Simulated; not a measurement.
# VGe2N4 bilayer (AB) in a perpendicular field

Aim: how the VGe2N4 bilayer (AB) screens a field along its normal, and what the field does to its bands. A positive field points along +c.

Method: plane-wave DFT, PBE-D3(BJ), built-in PAW, in the first sound run; inputs show where later runs differ.

### Step 1. Starting point

The cell holds 14 atoms: 8 N, 4 Ge and 2 V. Its edges and angles: a = 3.020 Å, b = 3.020 Å, c = 65.752 Å, α = 90.0°, β = 90.0°, γ = 120.0°. Regions: layer 1: VGe2N4, 7 atoms (4 N, 2 Ge and 1 V); layer 2: VGe2N4, 7 atoms (4 N, 2 Ge and 1 V). Vacuum lies along c.

As a file:

```cif
data_structure
_symmetry_space_group_name_H-M 'P 1'
_symmetry_Int_Tables_number 1
_cell_length_a 3.0200
_cell_length_b 3.0200
_cell_length_c 65.7515
_cell_angle_alpha 90.000
_cell_angle_beta 90.000
_cell_angle_gamma 120.000
_cell_volume 519.34
loop_
_atom_site_label
_atom_site_type_symbol
_atom_site_fract_x
_atom_site_fract_y
_atom_site_fract_z
_atom_site_occupancy
N1 N 0.00000 0.00000 0.36805 1
Ge2 Ge 0.33333 0.66667 0.37699 1
N3 N 0.33333 0.66667 0.40498 1
V4 V 0.00000 0.00000 0.42186 1
N5 N 0.33333 0.66667 0.43874 1
Ge6 Ge 0.33333 0.66667 0.46673 1
N7 N 0.00000 0.00000 0.47567 1
N8 N 0.33333 0.66667 0.52433 1
Ge9 Ge 0.66667 0.33333 0.53327 1
N10 N 0.66667 0.33333 0.56126 1
V11 V 0.33333 0.66667 0.57814 1
N12 N 0.66667 0.33333 0.59502 1
Ge13 Ge 0.66667 0.33333 0.62301 1
N14 N 0.33333 0.66667 0.63195 1
```

### Step 2. Relaxing the slab

The starting cell is a guess, so the in-plane lattice and the atoms are relaxed first, with the slab cut off from its images along the normal.

File input.yaml:

```yaml
crystal:
  lattice:
    - [3.02, 0.0, 0.0]
    - [-1.51, 2.6153967194, 0.0]
    - [0.0, 0.0, 65.75151714]
  atoms:
    - { symbol: "N", position: [0.0, 0.0, 0.3680523439] }
    - { symbol: Ge, position: [0.3333333333, 0.6666666667, 0.376991516] }
    - { symbol: "N", position: [0.3333333333, 0.6666666667, 0.4049756612] }
    - { symbol: V, position: [0.0, 0.0, 0.4218591523], spin: 1.0 }
    - { symbol: "N", position: [0.3333333333, 0.6666666667, 0.4387426435] }
    - { symbol: Ge, position: [0.3333333333, 0.6666666667, 0.4667267887] }
    - { symbol: "N", position: [0.0, 0.0, 0.4756659607] }
    - { symbol: "N", position: [0.3333333333, 0.6666666667, 0.5243340393] }
    - { symbol: Ge, position: [0.6666666667, 0.3333333333, 0.5332732113] }
    - { symbol: "N", position: [0.6666666667, 0.3333333333, 0.5612573565] }
    - { symbol: V, position: [0.3333333333, 0.6666666667, 0.5781408477], spin: 1.0 }
    - { symbol: "N", position: [0.6666666667, 0.3333333333, 0.5950243388] }
    - { symbol: Ge, position: [0.6666666667, 0.3333333333, 0.623008484] }
    - { symbol: "N", position: [0.3333333333, 0.6666666667, 0.6319476561] }
  periodic: [true, true, false]
magnetization:
  spin_polarized: true
kpoints:
  mp_grid: { grid: [12, 12, 1] }
hamiltonian:
  xc: pbe
  dispersion: d3bj
scf:
  occupations: { method: fermi_dirac, width: 0.05 }
  convergence: { dr2_threshold: 1.0e-09 }
relax:
  f_tol: 0.004
  max_steps: 90
  cell: {}
output:
  write_potential: true
  write_density: true
  volumetric_format: npy
```

The run is started by

```bash
$ dft run input.yaml --threads 4 --pin off --max-ram 12288MiB --backend cpu --events-out ev --progress --plain --runs-dir out
```

Numbers of over 12 decimals in the logs are rounded to 6 here.

Output:

```text
Warning: relax.cell: scf.convergence.dr2_threshold = 1e-9 eV is looser than the 1.87139383233e-10 eV advised for a relaxation that steers and ends on the stress (1e-10 eV for each atom of the cell: 14, times the square of relax.cell.stress_2d_tol = 0.05 N/m over 27.4 Å (the atoms' height at the walk's start and 5 Å past either face), 1.828e-2 GPa, over a crystal's default 0.05). What an SCF threshold leaves in a stress goes as its square root, and in the free energy as the threshold itself, and one threshold admits the most on a small cell: [figures from the program's tests cut] Set scf.convergence.dr2_threshold to 1.87139383233e-10 eV or tighter. [rest of the remark cut]
Engine: dft, x86_64-unknown-linux-gnu
Pseudopotentials: kind: paw
Pseudopotential: N, paw, valence charge 5, recommended cutoff 420 eV (normal), N.paw
Pseudopotential: Ge, paw, valence charge 14, recommended cutoff 420 eV (normal), Ge.paw
Pseudopotential: V, paw, valence charge 13, recommended cutoff 420 eV (normal), V.paw
Functional definition: PBE
  parameter kappa = 0.804
  parameter beta = 0.066725
  exchange = pbe_x(kappa = kappa, mu = beta*pi^2/3)
  correlation = pbe_c(beta = beta)
Crystal: 14 atoms, lattice volume = 519.338 Å³
Basis set: ecut = 420 eV, 9939 PW (Γ), exchange–correlation on 48×48×900 points (8 copies of the dense FFT grid, shifted against one another)
Bands: 76, of which v1, the nominal top of the filled ones, is band 61 counted from 1 (60 counted from 0)
Symmetry: 6 space group operations
Space group: P3m1 (ITA 156), of the structure as read, at distance tolerance 8.0e-5 Å
Magnetic group: BNS 156.49 (UNI 1279), of the structure as read, at distance tolerance 8.0e-5 Å
k-points: 19 of 144 (time reversal used)
Non-local potential: N, projectors of the file, l = 0: 2, l = 1: 2, l = 2: 1
Non-local potential: Ge, projectors of the file, l = 0: 2, l = 1: 2, l = 2: 3, l = 3: 1
Non-local potential: V, projectors of the file, l = 0: 3, l = 1: 2, l = 2: 3, l = 3: 1
PAW form: soft (Blöchl's): semilocal exchange-correlation on the pseudo side does not see the compensation charge
PAW one-centre angular grid: N, 110 points (default); XC on 64 Gauss nodes
PAW one-centre angular grid: Ge, 590 points (default); XC on 64 Gauss nodes
PAW one-centre angular grid: V, 590 points (default); XC on 64 Gauss nodes
Initial density: superposition of atomic densities (neutral atoms: chi_scale 0, normalization atom)
Starting moments: Σ|m| = 2 μB on 2 of 14 sites
Initial wavefunctions: pseudopotential atomic-orbital guess
Functional: x = pbe(κ = 0.804, μ = 0.219515), c = pbe(β = 0.066725)
SCF iter   1: F=—  HF=-26100.107849 eV  |F-HF|=—  |Δ(HF+E_count)|=         —  Δρ=5.23e-2 (↑5.23e-2 ↓5.05e-2)  dr2=6.17e1  dr2_m=1.15e-1  M=1.714 μB ∫|m|=1.898 μB  β_m=0.30  ethr=3.10e-3  ⟨swp⟩=11.4  Hψ=16977  notcnv=0  defer=22
Mixer restart at iter 1: flushing history
preconditioner: auto → LDOS  [metal: Δε(μ)=0.082 eV  Ē_g=16.931 eV  σ=0.050 eV  W_gap=0.35  n_scr=44 (ndim 8)  ℏωp=16.8 eV  f_vac=0.685  D(μ)=3.10/eV (n_scr^D=20)]
spin=Collinear: LDOS preconditioning applied to the charge; magnetization (m = ρ↑ − ρ↓) channel mixes plain (no charge-response kernel on spin).
SCF iter   2: F=—  HF=-26084.615218 eV  |F-HF|=—  |Δ(HF+E_count)|=    1.55e1  Δρ=1.91e-2 (↑1.89e-2 ↓1.91e-2)  dr2=7.82e0  dr2_m=4.48e-2  M=1.768 μB ∫|m|=2.017 μB  β_m=0.37  ethr=3.10e-3  ⟨swp⟩=4.7  Hψ=7994  notcnv=0  defer=256
SCF iter   3: F=—  HF=-26082.790331 eV  |F-HF|=—  |Δ(HF+E_count)|=    1.82e0  Δρ=8.26e-3 (↑7.68e-3 ↓8.26e-3)  dr2=6.82e-1  dr2_m=2.16e-2  M=1.824 μB ∫|m|=2.121 μB  β_m=0.54  ethr=3.10e-3  ⟨swp⟩=3.1  Hψ=5576  notcnv=0  defer=256
SCF iter   4: F=—  HF=-26082.910947 eV  |F-HF|=—  |Δ(HF+E_count)|=   1.21e-1  Δρ=3.37e-3 (↑2.62e-3 ↓3.37e-3)  dr2=2.03e-1  dr2_m=3.53e-3  M=1.854 μB ∫|m|=2.192 μB  β_m=0.49  ethr=5.59e-4  ⟨swp⟩=3.5  Hψ=6068  notcnv=0  defer=240
SCF iter   5: F=—  HF=-26082.897788 eV  |F-HF|=—  |Δ(HF+E_count)|=         —  Δρ=1.40e-3 (↑1.38e-3 ↓1.40e-3)  dr2=3.28e-3  dr2_m=7.70e-3  M=1.930 μB ∫|m|=2.328 μB  β_m=0.49  ethr=1.67e-4  ⟨swp⟩=2.8  Hψ=5433  notcnv=0  defer=238
SCF iter   6: F=—  HF=-26082.902838 eV  |F-HF|=—  |Δ(HF+E_count)|=   5.05e-3  Δρ=9.78e-4 (↑9.78e-4 ↓7.99e-4)  dr2=9.22e-4  dr2_m=3.48e-3  M=1.946 μB ∫|m|=2.369 μB  β_m=0.74  ethr=2.69e-6  ⟨swp⟩=3.6  Hψ=6948  notcnv=0  defer=238
SCF iter   7: F=—  HF=-26082.904795 eV  |F-HF|=—  |Δ(HF+E_count)|=   1.96e-3  Δρ=2.19e-4 (↑1.81e-4 ↓2.19e-4)  dr2=7.46e-4  dr2_m=6.17e-5  M=1.961 μB ∫|m|=2.416 μB  β_m=0.67  ethr=7.56e-7  ⟨swp⟩=3.1  Hψ=6324  notcnv=0  defer=238
SCF iter   8: F=—  HF=-26082.904523 eV  |F-HF|=—  |Δ(HF+E_count)|=   2.72e-4  Δρ=1.11e-4 (↑1.09e-4 ↓1.11e-4)  dr2=5.28e-4  dr2_m=6.77e-6  M=1.963 μB ∫|m|=2.425 μB  β_m=0.56  ethr=6.11e-7  ⟨swp⟩=2.9  Hψ=5951  notcnv=0  defer=238
SCF iter   9: F=—  HF=-26082.904481 eV  |F-HF|=—  |Δ(HF+E_count)|=   4.21e-5  Δρ=4.88e-5 (↑4.29e-5 ↓4.88e-5)  dr2=3.99e-5  dr2_m=4.19e-6  M=1.964 μB ∫|m|=2.426 μB  β_m=0.56  ethr=4.33e-7  ⟨swp⟩=2.6  Hψ=4074  notcnv=0  defer=238
SCF iter  10: F=—  HF=-26082.904570 eV  |F-HF|=—  |Δ(HF+E_count)|=   8.92e-5  Δρ=2.55e-5 (↑1.95e-5 ↓2.55e-5)  dr2=5.08e-6  dr2_m=1.62e-6  M=1.964 μB ∫|m|=2.428 μB  β_m=0.55  ethr=3.27e-8  ⟨swp⟩=3.3  Hψ=5569  notcnv=0  defer=238
SCF iter  11: F=—  HF=-26084.248528 eV  |F-HF|=—  |Δ(HF+E_count)|=         —  Δρ=2.66e-2 (↑2.66e-2 ↓2.62e-2)  dr2=1.95e-3  dr2_m=3.32e0  M=0.021 μB ∫|m|=2.371 μB  β_m=1.00  ethr=4.16e-9  ⟨swp⟩=3.1  Hψ=5641  notcnv=0  defer=238
Mixer restart at iter 11: flushing history
SCF iter  12: F=—  HF=-26082.900688 eV  |F-HF|=—  |Δ(HF+E_count)|=    1.35e0  Δρ=1.29e-3 (↑1.29e-3 ↓1.04e-3)  dr2=5.81e-3  dr2_m=5.66e-3  M=0.033 μB ∫|m|=2.367 μB  β_m=0.55  ethr=4.10e-5  ⟨swp⟩=3.9  Hψ=6590  notcnv=0  defer=238
SCF iter  13: F=—  HF=-26082.902194 eV  |F-HF|=—  |Δ(HF+E_count)|=   1.51e-3  Δρ=6.27e-4 (↑4.57e-4 ↓6.27e-4)  dr2=4.08e-4  dr2_m=1.31e-3  M=0.017 μB ∫|m|=2.394 μB  β_m=0.68  ethr=4.76e-6  ⟨swp⟩=3.3  Hψ=6948  notcnv=0  defer=228
SCF iter  14: F=—  HF=-26082.904132 eV  |F-HF|=—  |Δ(HF+E_count)|=   1.94e-3  Δρ=3.07e-4 (↑2.93e-4 ↓3.07e-4)  dr2=1.39e-3  dr2_m=2.61e-4  M=0.007 μB ∫|m|=2.411 μB  β_m=0.72  ethr=3.35e-7  ⟨swp⟩=3.9  Hψ=6876  notcnv=0  defer=228
SCF iter  15: F=—  HF=-26082.904491 eV  |F-HF|=—  |Δ(HF+E_count)|=   3.59e-4  Δρ=2.19e-4 (↑1.40e-4 ↓2.19e-4)  dr2=5.97e-4  dr2_m=8.28e-5  M=0.002 μB ∫|m|=2.421 μB  β_m=0.70  ethr=3.35e-7  ⟨swp⟩=3.0  Hψ=6186  notcnv=0  defer=228
[...]
SCF iter   9: F=—  HF=-26083.123927 eV  |F-HF|=—  |Δ(HF+E_count)|=   5.64e-5  Δρ=3.72e-5 (↑3.72e-5 ↓3.55e-5)  dr2=3.02e-5  dr2_m=3.91e-6  M=0.002 μB ∫|m|=2.365 μB  β_m=0.58  ethr=2.04e-7  ⟨swp⟩=2.9  Hψ=4764  notcnv=0  defer=67
SCF iter  10: F=—  HF=-26083.123925 eV  |F-HF|=—  |Δ(HF+E_count)|=   1.92e-6  Δρ=1.58e-5 (↑1.58e-5 ↓1.30e-5)  dr2=9.99e-7  dr2_m=8.25e-7  M=0.002 μB ∫|m|=2.366 μB  β_m=0.60  ethr=2.47e-8  ⟨swp⟩=3.2  Hψ=5009  notcnv=0  defer=68
SCF iter  11: F=—  HF=-26083.123925 eV  |F-HF|=—  |Δ(HF+E_count)|=         —  Δρ=6.57e-6 (↑6.57e-6 ↓5.05e-6)  dr2=6.14e-7  dr2_m=8.08e-8  M=0.001 μB ∫|m|=2.367 μB  ethr=8.19e-10  ⟨swp⟩=3.4  Hψ=6497  notcnv=0  defer=68
Mixer restart at iter 11: flushing history
SCF iter  12: F=—  HF=-26083.124362 eV  |F-HF|=—  |Δ(HF+E_count)|=         —  Δρ=5.48e-7 (↑5.48e-7 ↓5.40e-7)  dr2=2.84e-9  dr2_m=3.27e-11  M=1.919 μB ∫|m|=2.363 μB  β_m=0.60  ethr=6.59e-12  ⟨swp⟩=4.4  Hψ=7877  notcnv=0  defer=62
SCF iter  13: F=—  HF=-26083.124362 eV  |F-HF|=—  |Δ(HF+E_count)|=   1.54e-9  Δρ=2.54e-7 (↑2.54e-7 ↓2.37e-7)  dr2=9.49e-10  dr2_m=2.46e-12  M=1.919 μB ∫|m|=2.363 μB  β_m=0.54  ethr=2.33e-12  ⟨swp⟩=3.3  Hψ=6591  notcnv=0  defer=64
iter 14 met the thresholds in force, and the SCF goes on: an eigenvalue changes by 0.20 meV, over its tolerance of 0.06 meV (output.eigenvalues, Limitations)
SCF iter  14: F=-26083.124362 eV  HF=-26083.124362 eV  |F-HF|=5.75e-10  |Δ(HF+E_count)|=   3.08e-9  Δρ=1.82e-7 (↑1.82e-7 ↓1.80e-7)  dr2=6.87e-10  dr2_m=8.91e-13  M=1.919 μB ∫|m|=2.363 μB  β_m=0.56  ethr=1.00e-12  ⟨swp⟩=16.6  Hψ=26741  notcnv=0
SCF iter  15: F=-26083.124362 eV  HF=-26083.124362 eV  |F-HF|=1.16e-10  |Δ(HF+E_count)|=   1.92e-9  Δρ=9.71e-8 (↑9.71e-8 ↓9.30e-8)  dr2=2.05e-10  dr2_m=2.37e-13  M=1.919 μB ∫|m|=2.363 μB  ethr=1.00e-12  ⟨swp⟩=8.5  Hψ=17319  notcnv=0
SCF 9 converged in 15 iterations: F = -26083.124362 eV  dr2 = 2.05e-10
relax step   9: F+E_penalty+E_count = -26083.12436245 eV  Δ(F+E_penalty+E_count) = +2.157e-4 eV  max|allowed force component| = 1.043e-3 eV/Å  Δτ_max = 0.0000 Å  P = -0.004 N/m  Ω = 507.085 Å³  fix = [c, alpha, beta]  reactions: c -0.000 N/m  stress off target by 3.81e-3 N/m on what of the cell is left free  SCF on the basis re-selected at this cell (its energy is not comparable with the rows above)  (15 SCF iters)
basis re-selected at this cell: Δ(F+E_penalty+E_count) = +2.157e-4 eV, ΔP = -0.003 N/m vs the last step (what re-selecting the basis moved, of the pressure what is left beyond the Pulay correction that the steps carried, after the strain that the cell walked since its last selection, with what the two solves' SCF thresholds leave and, on support functions, any second-order correction that the steps lacked; it is no m [...]
WARN: The output density's exchange-correlation potential varies sharply where the density is thin. Do not read a vacuum level from v_tot or v_xc, or from such a field of the output density. On a cell that repeats whose density bears no net charge and no dipole along the vacuum's axis use v_es (v_loc + v_h of the components); under efield.dipole_correction with no amplitude use v_es + v_field, which holds any externa [...]
SCF converged after 15 iterations
an eigenvalue changed by more than its tolerance at an iteration that met the thresholds in force, so the SCF went on 1 time: the last check found none over its tolerance
Magnetization: 1.9187 μB (61.9593 up, 60.0407 down)
Absolute magnetization: 2.3632 μB (∫|ρ↑−ρ↓|, with the PAW one-centre terms)
Spin contamination: 0.0312 ħ² per cell (⟨S²⟩ above its minimum at these occupations)
Per-site moments (μB) at R_I (Å): [(0.00284781, 0.759572), (0.00283535, 0.759572), (-0.047982, 0.774445), (0.752183, 0.850155), (-0.047830, 0.774256), (0.00284399, 0.758408), (0.00258974, 0.758408), (0.00257368, 0.759086), (0.00285982, 0.759086), (-0.047762, 0.773561), (0.750373, 0.850326), (-0.047499, 0.774452), (0.00287636, 0.759568), (0.0030344, 0.759568)]
Free energy (F): -26083.124362 eV
Harris-Foulkes:  -26083.124362 eV  (|F-HF|=1.16e-10)
Internal energy: -26083.112077 eV  (E = F + TS)
E sigma→0 (E₀):  -26083.118220 eV
Entropy (-TS):   -0.012285 eV (-0.878 meV/atom)
Fermi energy:    -5.834248 eV
--- Per-component energies (eV) ---
  E_band       = -2913.889305
  E_kinetic    = 2164.690241
  E_local      = -1738436.246452  (includes V_loc(G=0)·N_el)
  E_nonlocal   = 1963.100208
  E_hartree    = 867207.533653
  E_xc         = -1043.886710
  E_vxc        = -1201.102202  (∫ρ·V_xc dr)
  E_paw        = -11334.794762  (= ΣΔE_a)
  E_vpaw       = -1819.400942  (= ΣTr[D̂ρ^β])
  E_aug_tail   = 0.001978  (compensation charges beyond the density's cutoff)
  E_ewald      = 853400.033427
  E_disp       = -3.543659  (pairwise vdW)
  E_smearing   = -0.012285  (= −TS)
  E_closure    = -0.000000  (closes the sum)
  Σ components = -26083.124362   (vs F -26083.124362, Δ=0.00e0)
--- Forces (eV/Å), atoms counted from 1 ---
  atom   1  N      0.00000000    -0.00000000     0.00005957
  atom   2  Ge     0.00000000     0.00000000    -0.00021769
  atom   3  N     -0.00000000    -0.00000000    -0.00018282
  atom   4  V     -0.00000000    -0.00000000    -0.00104318
  atom   5  N     -0.00000000    -0.00000000     0.00071914
  atom   6  Ge     0.00000000     0.00000000     0.00027977
  atom   7  N      0.00000000    -0.00000000     0.00065097
  atom   8  N      0.00000000    -0.00000000    -0.00085702
  atom   9  Ge     0.00000000     0.00000000    -0.00035849
  atom  10  N     -0.00000000    -0.00000000    -0.00047750
  atom  11  V      0.00000000    -0.00000000     0.00081771
  atom  12  N      0.00000000    -0.00000000     0.00071742
  atom  13  Ge     0.00000000     0.00000000    -0.00009011
  atom  14  N     -0.00000000    -0.00000000    -0.00001760
  max |Σ_I F_I| component: 1.58e-7 eV/Å
--- 2D stress c σ (N/m, compression-positive) ---
       -0.003814      -0.000000      -0.000000
       -0.000000      -0.003814       0.000000
       -0.000000       0.000000      -0.000000
  P = ½ c Tr σ = -0.0038 N/m
--- Band table (eV; the first three rows and the last of 38) ---
  k-point 0 ↑: bands = [... 57 lower, -7.7958, -7.4173, -6.9221, -5.9344, -5.7811, -3.5688, -3.5603, -3.5603, ... 11 higher]
  k-point 1 ↑: bands = [... 57 lower, -7.9045, -7.2042, -6.8589, -5.9038, -5.8173, -3.8228, -3.7684, -3.7637, ... 11 higher]
  k-point 2 ↑: bands = [... 57 lower, -8.1794, -7.1973, -6.9662, -6.1235, -6.1072, -4.0131, -3.9300, -3.8979, ... 11 higher]
  k-point 18 ↓: bands = [... 57 lower, -7.9712, -7.4669, -7.4522, -5.5374, -5.5302, -4.1751, -4.1683, -3.1199, ... 11 higher]
  the weakly bound empty levels are not read free of the cell's end (no_gap_told)
--- Relaxed structure (7 steps of the walk, 7 accepted, 2 SCFs on fresh bases) ---
  F+E_penalty+E_count = -26083.12436245 eV   max|allowed force component| = 1.043e-3 eV/Å   (the final SCF, on the basis selected at the relaxed cell)
  cell:  # Å, volume = 507.0850 Å³
    - [2.984161, 0.0, 0]
    - [-1.492080, 2.584359, 0]
    - [0, 0, 65.75151714]
  atoms:
    - { symbol: N, position: [4.058132666539972e-17, -7.552537548908353e-19, 0.367439] }
    - { symbol: Ge, position: [0.333333, 0.666667, 0.377322] }
    - { symbol: N, position: [0.333333, 0.666667, 0.405876] }
    - { symbol: V, position: [4.5770222290639963e-17, -7.552537548908396e-19, 0.423105] }
    - { symbol: N, position: [0.333333, 0.666667, 0.440306] }
    - { symbol: Ge, position: [0.333333, 0.666667, 0.468853] }
    - { symbol: N, position: [5.0522373445144824e-17, -7.552537548908165e-19, 0.478614] }
    - { symbol: N, position: [0.333333, 0.666667, 0.521340] }
    - { symbol: Ge, position: [0.666667, 0.333333, 0.531172] }
    - { symbol: N, position: [0.666667, 0.333333, 0.559693] }
    - { symbol: V, position: [0.333333, 0.666667, 0.576906] }
    - { symbol: N, position: [0.666667, 0.333333, 0.594128] }
    - { symbol: Ge, position: [0.666667, 0.333333, 0.622682] }
    - { symbol: N, position: [0.333333, 0.666667, 0.632565] }
```

Run time: 3 min. Hardware: 4 threads of AMD EPYC 9R45 (Zen 5), shared host; peak memory 2.4 GiB.

The steps of the relaxation:

```csv
step,energy less that of the first step (eV),largest force component (eV/Å),volume (Å³)
1,0.0000,0.5461,519.34
2,-0.2023,0.6866,504.31
3,-0.2246,0.3050,507.14
4,-0.2296,0.0374,507.46
5,-0.2298,0.0046,507.35
6,-0.2298,0.0017,507.30
7*,-0.2198,0.0023,507.30
8,-0.2200,0.0010,507.09
9*,-0.2198,0.0010,507.09
```

Relaxation steps marked * repeat the geometry before them on a plane-wave basis chosen anew for their cell, so energy and pressure can jump there.

The run keeps the 6 symmetry operations that it works with, so distortions that break them were not tested.

```
cell as run  before  after  change
      a (Å)   3.020  2.984  -1.2 %
      b (Å)   3.020  2.984  -1.2 %
```

The atoms that moved most (Å, along periodic axes as changes of fractional coordinates times the final cell, across vacuum about the mean position):

```
atom     dx     dy      dz  length
  N8  0.000  0.000  -0.197   0.197
  N7  0.000  0.000   0.194   0.194
 Ge6  0.000  0.000   0.140   0.140
 Ge9  0.000  0.000  -0.138   0.138
 N10  0.000  0.000  -0.103   0.103
  N5  0.000  0.000   0.103   0.103
  V4  0.000  0.000   0.082   0.082
 V11  0.000  0.000  -0.081   0.081
```

The relaxed structure:

```cif
data_structure
_symmetry_space_group_name_H-M 'P 1'
_symmetry_Int_Tables_number 1
_cell_length_a 2.9842
_cell_length_b 2.9842
_cell_length_c 65.7515
_cell_angle_alpha 90.000
_cell_angle_beta 90.000
_cell_angle_gamma 120.000
_cell_volume 507.09
loop_
_atom_site_label
_atom_site_type_symbol
_atom_site_fract_x
_atom_site_fract_y
_atom_site_fract_z
_atom_site_occupancy
N1 N 0.00000 0.00000 0.36744 1
Ge2 Ge 0.33333 0.66667 0.37732 1
N3 N 0.33333 0.66667 0.40588 1
V4 V 0.00000 0.00000 0.42310 1
N5 N 0.33333 0.66667 0.44031 1
Ge6 Ge 0.33333 0.66667 0.46885 1
N7 N 0.00000 0.00000 0.47861 1
N8 N 0.33333 0.66667 0.52134 1
Ge9 Ge 0.66667 0.33333 0.53117 1
N10 N 0.66667 0.33333 0.55969 1
V11 V 0.33333 0.66667 0.57691 1
N12 N 0.66667 0.33333 0.59413 1
Ge13 Ge 0.66667 0.33333 0.62268 1
N14 N 0.33333 0.66667 0.63256 1
```

Numbers from this step:

```yaml
energy_at_zero_smearing: -26083.1182 eV
total_moment: 1.919 μB
```

Site moment by atom:

```csv
atom,site moment (μB)
N1,0.003
Ge2,0.003
N3,-0.048
V4,0.752
N5,-0.048
Ge6,0.003
N7,0.003
N8,0.003
Ge9,0.003
N10,-0.048
V11,0.750
N12,-0.047
Ge13,0.003
N14,0.003
```

The lattice constant a goes from 3.020 to 2.984 Å.

(Continued in part 2 of 4.)

[Logs are printed without paths, hosts, clocks, repeated set-up lines and the standing remarks that a program may print on its own settings, such as how far it seeks lower states.]

[Hosts, paths, dates, database ids (printed as entryN), source tags and the programs' standing remarks are cut or masked in the printed files.]

[Maps of the electrostatic potential energy from the program leave out the sawtooth potential of an applied field or a dipole correction, so their vacuum need not be flat; planar profiles and work functions include it.]
